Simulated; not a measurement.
**λ, α²F and ρ(T) of NbCuNi in the AlB2 type**

How good a conductor is NbCuNi in the AlB2 type when only phonons scatter, and how much computing does the answer need?

Method: DFT PBE, scalar-relativistic, plane waves, PAW; PAW set soft_1.

This is a report of a sequence of runs, with most program output left out.

The structure was built from a prototype and need not be the compound's stable phase.

### 1. Starting point

The structure is hexagonal, space group P-6m2 (No. 187). Conventional cell: a = 3.549 Å, b = 3.549 Å, c = 3.726 Å, α = 90.00°, β = 90.00°, γ = 120.00°. Nearest to Nb lie 6 Ni at 2.77 Å and 6 Cu at 2.77 Å. Nearest to Cu lie 3 Ni at 2.05 Å and 6 Nb at 2.77 Å. Nearest to Ni lie 3 Cu at 2.05 Å and 6 Nb at 2.77 Å. Farther neighbours are not listed.

### 2. Rough relaxation

Large forces or a large pressure at the start call for a first relaxation with loose thresholds.

Input file input.yaml:

```yaml
crystal:
  lattice:
    - [3.54858, 0.0, 0.0]
    - [-1.77429, 3.07316, 0.0]
    - [0.0, 0.0, 3.72601]
  atoms:
    - { symbol: Nb, position: [0.0, 0.0, 0.0] }
    - { symbol: Cu, position: [0.33333333, 0.66666667, 0.5] }
    - { symbol: Ni, position: [0.66666667, 0.33333333, 0.5] }
kpoints:
  mp_grid: { grid: [6, 6, 6] }
hamiltonian:
  xc: pbe
  pseudopotentials: { kind: paw, paw: { folder: soft_1 } }
scf:
  occupations: { method: gaussian, width: 0.1 }
output:
  forces: true
  stress: true
  eigenvalues: true
relax:
  adjacent_minimum: "off"
  f_tol: 0.05
  max_steps: 80
  cell: { stress_tol: 0.5 }
```

Started as:

```console
> dft run input.yaml --threads 4 --pin off --max-ram 12288MiB --backend cpu --events-out ev --progress --plain --runs-dir out
```

Wall time 33 s (4 threads of Intel Xeon Platinum 8488C (Sapphire Rapids), shared host); peak memory 0.48 GiB; 2 min of CPU time.

This run has no spin polarisation, although Ni can carry a moment.

Relaxation path:

| step | energy less that of the first step (eV) | largest force component (eV/Å) | pressure (GPa) | volume (Å³) |
| --- | --- | --- | --- | --- |
| 1 | 0.0000 | 0.0000 | 23.81 | 40.63 |
| 2 | -0.7702 | 0.0000 | 5.16 | 43.30 |
| 3 | -1.2166 | 0.0000 | 1.34 | 43.25 |
| 4 | -1.5862 | 0.0000 | 0.48 | 42.54 |
| 5 | -1.8964 | 0.0000 | 0.70 | 41.60 |
| 6 | -2.1646 | 0.0000 | 1.54 | 40.54 |
| 7 | -2.3226 | 0.0000 | 3.14 | 39.47 |
| 8 | -2.3338 | 0.0000 | -1.22 | 40.09 |
| 9 | -2.3346 | 0.0000 | 0.43 | 39.77 |
| 10 | -2.3348 | 0.0000 | -0.01 | 39.87 |
| 11* | -2.4277 | 0.0000 | 3.63 | 39.87 |
| 12 | -2.4455 | 0.0000 | 1.05 | 40.39 |
| 13 | -2.4471 | 0.0000 | 0.10 | 40.60 |
| 14* | -2.4474 | 0.0000 | 0.10 | 40.60 |

Relaxation steps marked * repeat the geometry before them on a plane-wave basis chosen anew for their cell, so energy and pressure can jump there.

Forces are held to the 12 operations that the run works with; a distortion that breaks them can't arise in this run.

| cell as run | before | after | change |
| --- | --- | --- | --- |
| a (Å) | 3.549 | 4.214 | +18.8 % |
| b (Å) | 3.549 | 4.214 | +18.8 % |
| c (Å) | 3.726 | 2.640 | -29.1 % |
| volume (Å³/atom) | 13.54 | 13.53 | -0.1 % |

Final coordinates:

```
Nb Cu Ni
1.0
     4.21410    0.00000    0.00000
    -2.10705    3.64951    0.00000
     0.00000    0.00000    2.63988
Nb Cu Ni
1 1 1
Direct
  0.00000 0.00000 0.00000
  0.33333 0.66667 0.50000
  0.66667 0.33333 0.50000
```

This step gave:

| Property | Result |
| --- | --- |
| pressure | 0.09626 GPa |
| volume per atom | 13.53 Å³/atom |
| metallic on mesh | yes |
| gap on the k-mesh | 0 eV |

The largest force is now zero by symmetry and the largest stress component 0.100 GPa.

### 3. Relaxation

Lattice constant and positions set the bands and the force constants, so the cell is relaxed first.

input.yaml, the sections that differ from step 2:

```yaml
crystal:
  lattice:
    - [4.2140966474, 0.0, 0.0]
    - [-2.1070483237, 3.6495147506, 0.0]
    - [0.0, 0.0, 2.6398800689]
  atoms:
    - { symbol: Nb, position: [0.0, 0.0, 0.0] }
    - { symbol: Cu, position: [0.3333333333, 0.6666666667, 0.5] }
    - { symbol: Ni, position: [0.6666666667, 0.3333333333, 0.5] }
kpoints:
  mp_grid: { grid: [9, 9, 12] }
relax:
  adjacent_minimum: "off"
  f_tol: 0.005
  max_steps: 80
  cell: { stress_tol: 0.05 }
# hamiltonian, scf, output: as in step 2
```

It took 21 s on 4 threads; peak memory 0.54 GiB.

Relaxation path:

| step | energy less that of the first step (eV) | largest force component (eV/Å) | pressure (GPa) | volume (Å³) |
| --- | --- | --- | --- | --- |
| 1 | 0.0000 | 0.0000 | -0.52 | 40.60 |
| 2 | -0.0003 | 0.0000 | 0.07 | 40.47 |
| 3 | -0.0003 | 0.0000 | 0.00 | 40.48 |
| 4 | -0.0002 | 0.0000 | 0.00 | 40.48 |

The log counts 1 steps on a newly chosen plane-wave basis, not all of them marked here; energy and pressure can jump at such steps.

| conventional cell, symmetrised | before | after | change |
| --- | --- | --- | --- |
| a (Å) | 4.214 | 4.211 | -0.1 % |
| b (Å) | 4.214 | 4.211 | -0.1 % |
| c (Å) | 2.640 | 2.636 | -0.2 % |
| volume (Å³/atom) | 13.53 | 13.49 | -0.3 % |

The relaxed structure:

```xyz
3
Lattice="4.2113 0.0000 0.0000 -2.1056 3.6471 0.0000 0.0000 0.0000 2.6358" Properties=species:S:1:pos:R:3 pbc="T T T"
Nb    0.0000    0.0000    0.0000
Cu    0.0000    2.4314    1.3179
Ni    2.1056    1.2157    1.3179
```

Numbers from this step:

```yaml
pressure: 1.89e-4 GPa
volume_per_atom: 13.49 Å³/atom
```

The largest force is now zero by symmetry and the largest stress component 4.7e-4 GPa.

### 4. Relaxing tightly for phonons

No force is left; the cell is relaxed once more with another smearing and tight thresholds.

input.yaml, the sections that differ from step 3:

```yaml
crystal:
  lattice:
    - [4.2112780953, 0.0, 0.0]
    - [-2.1056390476, 3.6470738129, 0.0]
    - [0.0, 0.0, 2.6357897513]
  atoms:
    - { symbol: Nb, position: [0.0, 0.0, 0.0] }
    - { symbol: Cu, position: [0.3333333333, 0.6666666667, 0.5] }
    - { symbol: Ni, position: [0.6666666667, 0.3333333333, 0.5] }
scf:
  occupations: { method: methfessel_paxton, width: 0.2 }
relax:
  adjacent_minimum: "off"
  f_tol: 0.001
  max_steps: 60
  cell: { stress_tol: 0.01 }
# kpoints, hamiltonian, output: as in step 3
```

Wall time 15 s (4 threads); peak memory 0.54 GiB.

Little changed from the start: no atom moved by 0.005 Å and no cell edge by 0.1 %.

This step gave:

| Quantity | Value |
| --- | --- |
| pressure | 0.001653 GPa |

The largest force is now zero by symmetry and the largest stress component 0.0026 GPa, small enough for phonons.

### 5. Phonons: q 2×2×2, k 4×4×6

Couplings are defined for a stable lattice alone, so phonons come first.

Input file input.yaml:

```yaml
crystal:
  lattice:
    - [4.2112292869, 0.0, 0.0]
    - [-2.1056146434, 3.6470315436, 0.0]
    - [0.0, 0.0, 2.6356214416]
  atoms:
    - { symbol: Nb, position: [0.0, 0.0, 0.0] }
    - { symbol: Cu, position: [0.3333333333, 0.6666666667, 0.5] }
    - { symbol: Ni, position: [0.6666666667, 0.3333333333, 0.5] }
kpoints:
  mp_grid: { grid: [4, 4, 6] }
hamiltonian:
  xc: pbe
  pseudopotentials: { kind: paw, paw: { folder: soft_1 } }
scf:
  occupations: { method: methfessel_paxton, width: 0.2 }
output:
  eigenvalues: true
phonons:
  method: dfpt
  qmesh: [2, 2, 2]
  temperatures: { t_max: 1000, t_step: 50 }
  qpath:
    path:
      - [[0.0, 0.0, 0.0], [0.5, 0.0, 0.0], [0.33333333, 0.33333333, 0.0], [0.0, 0.0, 0.0], [0.0, 0.0, 0.5], [0.5, 0.0, 0.5], [0.33333333, 0.33333333, 0.5], [0.0, 0.0, 0.5]]
      - [[0.5, 0.0, 0.5], [0.5, 0.0, 0.0]]
      - [[0.33333333, 0.33333333, 0.5], [0.33333333, 0.33333333, 0.0]]
    npoints: 10
```

Elapsed: 38 s, on 4 threads; peak memory 0.61 GiB.

This step gave:

| Property | Result |
| --- | --- |
| share of imaginary modes in the plain interpolation between solved wavevectors | 0.0962 |
| highest frequency, solved or plainly interpolated | 278.4 cm⁻¹ |

Solved on the 2×2×2 mesh alone; all other wavevectors are interpolated. Phonon branches along the path, in cm⁻¹:

| point | branch 1 | branch 2 | branch 3 | branch 4 | branch 5 | branch 6 | branch 7 | branch 8 | branch 9 |
| --- | --- | --- | --- | --- | --- | --- | --- | --- | --- |
| Γ | -68 | 0 | 0 | 0 | 138 | 179 | 179 | 259 | 259 |
| halfway | -61 | 36 | 72 | 112 | 124 | 161 | 164 | 256 | 268 |
| M | -61 | 70 | 102 | 112 | 117 | 142 | 194 | 240 | 276 |
| halfway | -60 | 72 | 100 | 108 | 122 | 134 | 206 | 240 | 273 |
| K | -59 | 76 | 95 | 107 | 123 | 127 | 222 | 234 | 271 |
| halfway | -60 | 43 | 79 | 120 | 122 | 156 | 165 | 256 | 269 |
| Γ | -68 | 0 | 0 | 0 | 138 | 179 | 179 | 259 | 259 |
| halfway | 21 | 21 | 104 | 114 | 156 | 156 | 164 | 259 | 259 |
| A | -40 | -40 | 139 | 139 | 161 | 175 | 175 | 259 | 259 |
| halfway | -78 | -19 | 134 | 160 | 166 | 183 | 209 | 255 | 263 |
| L | -100 | 29 | 130 | 168 | 186 | 192 | 230 | 254 | 268 |
| halfway | -93 | -37 | 130 | 173 | 190 | 195 | 229 | 245 | 274 |
| H | -79 | -68 | 129 | 180 | 187 | 214 | 216 | 241 | 278 |
| halfway | -81 | -30 | 133 | 167 | 169 | 184 | 215 | 252 | 266 |
| A | -40 | -40 | 139 | 139 | 161 | 175 | 175 | 259 | 259 |
| jump to L | -100 | 29 | 130 | 168 | 186 | 192 | 230 | 254 | 268 |
| halfway | -35 | 89 | 121 | 134 | 155 | 167 | 199 | 242 | 271 |
| M | -61 | 70 | 102 | 112 | 117 | 142 | 194 | 240 | 276 |
| jump to H | -79 | -68 | 129 | 180 | 187 | 214 | 216 | 241 | 278 |
| halfway | 37 | 51 | 124 | 130 | 156 | 183 | 218 | 223 | 273 |
| K | -59 | 76 | 95 | 107 | 123 | 127 | 222 | 234 | 271 |

Lowest modes at the softest wavevector of the mesh. Modes at q = (0.500, 0.000, 0.500), with each element's share of the kinetic energy (negative means imaginary):

| mode | frequency (cm⁻¹) | Nb % | Cu % | Ni % |
| --- | --- | --- | --- | --- |
| 1 | -99.5 | 87 | 8 | 5 |
| 2 | 28.8 | 100 | 0 | 0 |
| 3 | 130.2 | 0 | 49 | 51 |
| 4 | 167.8 | 0 | 35 | 65 |
| 5 | 185.6 | 11 | 57 | 31 |
| 6 | 191.9 | 13 | 57 | 30 |

Displacements in mode 1 (-99.5 cm⁻¹), the largest set to 1, in the home cell:
```
Nb1 1.00 0.58 0.00
Cu2 0.00 0.00 0.42
Ni3 0.00 0.00 0.36
```

Displacements in mode 6 (191.9 cm⁻¹), the largest set to 1, in the home cell:
```
Nb1  0.34  0.20  0.00
Cu2  0.00  0.00 -1.00
Ni3  0.00  0.00 -0.75
```

Among the solved wavevectors the lowest mode, translations apart, is -99.5 cm⁻¹, imaginary.

### 6. Phonons by linear response: q 3×3×3, k 6×6×9

An imaginary mode on so few k-points may come from the sampling, so the phonons are repeated with another q and k mesh.

input.yaml, as its differences from that of step 5:

```diff
@@ -10,3 +10,3 @@
 kpoints:
-  mp_grid: { grid: [4, 4, 6] }
+  mp_grid: { grid: [6, 6, 9] }
 hamiltonian:
@@ -20,3 +20,3 @@
   method: dfpt
-  qmesh: [2, 2, 2]
+  qmesh: [3, 3, 3]
   temperatures: { t_max: 1000, t_step: 50 }
```

The job ended after 2.3 min (4 threads; peak memory 0.99 GiB; 8.6 min of CPU time).

This step gave:

```
zero point energy                                                              : 0.09691 eV/cell
share of imaginary modes in the plain interpolation between solved wavevectors : 0
highest frequency, solved or plainly interpolated                              : 282.2 cm⁻¹
Debye temperature (second moment)                                              : 342 K
```

Solved on the 3×3×3 mesh alone; all other wavevectors are interpolated. Phonon branches along the path, in cm⁻¹:

| point | branch 1 | branch 2 | branch 3 | branch 4 | branch 5 | branch 6 | branch 7 | branch 8 | branch 9 |
| --- | --- | --- | --- | --- | --- | --- | --- | --- | --- |
| Γ | 0 | 0 | 0 | 96 | 158 | 216 | 216 | 267 | 267 |
| halfway | 53 | 67 | 94 | 123 | 150 | 191 | 192 | 262 | 275 |
| M | 75 | 99 | 120 | 138 | 148 | 150 | 200 | 246 | 282 |
| halfway | 79 | 103 | 118 | 133 | 138 | 148 | 212 | 246 | 281 |
| K | 82 | 111 | 123 | 126 | 134 | 137 | 228 | 242 | 280 |
| halfway | 61 | 73 | 94 | 138 | 148 | 183 | 189 | 261 | 275 |
| Γ | 0 | 0 | 0 | 96 | 158 | 216 | 216 | 267 | 267 |
| halfway | 75 | 75 | 141 | 153 | 181 | 199 | 199 | 265 | 265 |
| A | 136 | 136 | 161 | 161 | 183 | 196 | 214 | 262 | 262 |
| halfway | 115 | 134 | 151 | 155 | 187 | 206 | 211 | 258 | 265 |
| L | 74 | 134 | 140 | 176 | 190 | 201 | 214 | 255 | 270 |
| halfway | 80 | 128 | 134 | 186 | 196 | 205 | 212 | 242 | 278 |
| H | 90 | 112 | 135 | 195 | 204 | 206 | 219 | 224 | 282 |
| halfway | 108 | 134 | 145 | 161 | 190 | 206 | 212 | 252 | 269 |
| A | 136 | 136 | 161 | 161 | 183 | 196 | 214 | 262 | 262 |
| jump to L | 74 | 134 | 140 | 176 | 190 | 201 | 214 | 255 | 270 |
| halfway | 92 | 127 | 147 | 150 | 158 | 180 | 201 | 249 | 274 |
| M | 75 | 99 | 120 | 138 | 148 | 150 | 200 | 246 | 282 |
| jump to H | 90 | 112 | 135 | 195 | 204 | 206 | 219 | 224 | 282 |
| halfway | 100 | 108 | 133 | 163 | 168 | 175 | 225 | 230 | 280 |
| K | 82 | 111 | 123 | 126 | 134 | 137 | 228 | 242 | 280 |

Lowest modes at the softest wavevector of the mesh. The modes at q = (0.333, 0.000, 0.000) (shares of kinetic energy by element, %):

| mode | frequency (cm⁻¹) | Nb % | Cu % | Ni % |
| --- | --- | --- | --- | --- |
| 1 | 66.1 | 28 | 18 | 54 |
| 2 | 88.8 | 47 | 30 | 23 |
| 3 | 94.6 | 12 | 47 | 41 |
| 4 | 145.0 | 60 | 35 | 5 |
| 5 | 146.8 | 85 | 12 | 3 |
| 6 | 175.3 | 42 | 21 | 36 |

Displacements in mode 1 (66.1 cm⁻¹), the largest set to 1, in the home cell (x, y, z of the real part, then of the imaginary part):
```
Nb1  0.00  0.00  0.03  0.00  0.00 -0.57
Cu2  0.00  0.00  0.32  0.00  0.00 -0.46
Ni3  0.00  0.00  0.99  0.00  0.00  0.17
```

Displacements in mode 5 (146.8 cm⁻¹), the largest set to 1, in the home cell (x, y, z of the real part, then of the imaginary part):
```
Nb1  1.00  0.58  0.00 -0.04 -0.03  0.00
Cu2  0.13  0.07  0.00  0.43  0.25  0.00
Ni3 -0.05 -0.03  0.00  0.23  0.13  0.00
```

Among the solved wavevectors the lowest mode, translations apart, is 66.1 cm⁻¹, so these are real on this k mesh. This mesh lacks the wavevector at which the coarser one was unstable.

### 7. Electron–phonon run: q 3×3×3, k 6×6×9, scattering 12×12×12

Phonons, couplings and the Boltzmann equation in one run.

input.yaml, as its differences from that of step 6:

```diff
@@ -28 +28,5 @@
     npoints: 10
+  electrical_resistivity:
+    mesh: [12, 12, 12]
+    temperatures: [20.0, 50.0, 77.0, 100.0, 150.0, 200.0, 300.0, 400.0, 600.0, 800.0]
+  superconductivity: { mesh: [12, 12, 12] }
```

Run time: 11 min. Hardware: 4 threads; peak memory 5.9 GiB.

Numbers from this step:

```yaml
resistivity_at_300_k: 30.01 μΩ cm, mean of the axes
coupling_constant_lambda: 0.7628
density_of_states_at_the_fermi_level: 1.249 states/eV a spin and cell
log_mean_phonon_energy_omega_log: 13.52 meV
transport_coupling_constant_lambda_tr: 0.7425, 0.7425, 1.196 (xx, yy, zz)
drude_plasma_energy: 5.337, 5.337, 6.058 eV (xx, yy, zz)
resistivity_times_mean_free_path: 7.69, 7.69, 6.912 × 10⁻¹⁶ Ω m² (xx, yy, zz)
second_moment_phonon_energy_omega: 15.98 meV
```

The Eliashberg function α²F has structure finer than the step of the table below, so its rows give means over 1 meV, whole bins alone (the curve runs from 0.138 to 35.2 meV). Peaks (meV: height): α²F 9.5: 0.440, 14.8: 0.371, 17.8: 0.725, 19.7: 0.392, 23.3: 0.342, 34.4: 0.113; α²F tr 9.5: 0.535, 14.8: 0.449, 17.8: 0.907, 19.7: 0.499, 23.3: 0.371.

Table of Eliashberg function α²F by phonon energy; means over each step:

| phonon energy (meV) | α²F | α²F tr |
| --- | --- | --- |
| 1 | 1.3e-5 | 0 |
| 2 | 2.1e-4 | 6.5e-5 |
| 3 | 0.00102 | 4.3e-4 |
| 4 | 0.00231 | 0.00124 |
| 5 | 0.00387 | 0.00272 |
| 6 | 0.00830 | 0.00837 |
| 7 | 0.0837 | 0.116 |
| 8 | 0.232 | 0.319 |
| 9 | 0.356 | 0.457 |
| 10 | 0.387 | 0.451 |
| 11 | 0.400 | 0.431 |
| 12 | 0.233 | 0.226 |
| 13 | 0.178 | 0.186 |
| 14 | 0.316 | 0.369 |
| 15 | 0.276 | 0.329 |
| 16 | 0.151 | 0.168 |
| 17 | 0.273 | 0.287 |
| 18 | 0.489 | 0.569 |
| 19 | 0.263 | 0.282 |
| 20 | 0.316 | 0.404 |
| 21 | 0.266 | 0.323 |
| 22 | 0.177 | 0.229 |
| 23 | 0.258 | 0.304 |
| 24 | 0.209 | 0.225 |
| 25 | 0.131 | 0.135 |
| 26 | 0.0807 | 0.104 |
| 27 | 0.0313 | 0.0359 |
| 28 | 0.0279 | 0.0351 |
| 29 | 0.0598 | 0.0751 |
| 30 | 0.0690 | 0.0765 |
| 31 | 0.0844 | 0.0944 |
| 32 | 0.0962 | 0.108 |
| 33 | 0.0711 | 0.0781 |
| 34 | 0.0851 | 0.0927 |

The run reports squared frequencies that differ by up to 32 % between the solve mesh and the fine mesh. By its own test the run is not converged in the mesh. λ = 0.763 and 30.0 μΩ cm at 300 K. The run's own test puts 19 % between its two finest meshes on the component of the resistivity at 300 K that moves most, so it is not converged. A coarser mesh gave an imaginary mode at a wavevector that this mesh lacks.

(Continued in part 2 of 2.)

[Logs are printed without paths, hosts, clocks, repeated set-up lines and the standing remarks that a program may print on its own settings, such as how far it seeks lower states.]

[Hosts, paths, dates, database ids (printed as entryN), source tags and the programs' standing remarks are cut or masked in the printed files.]
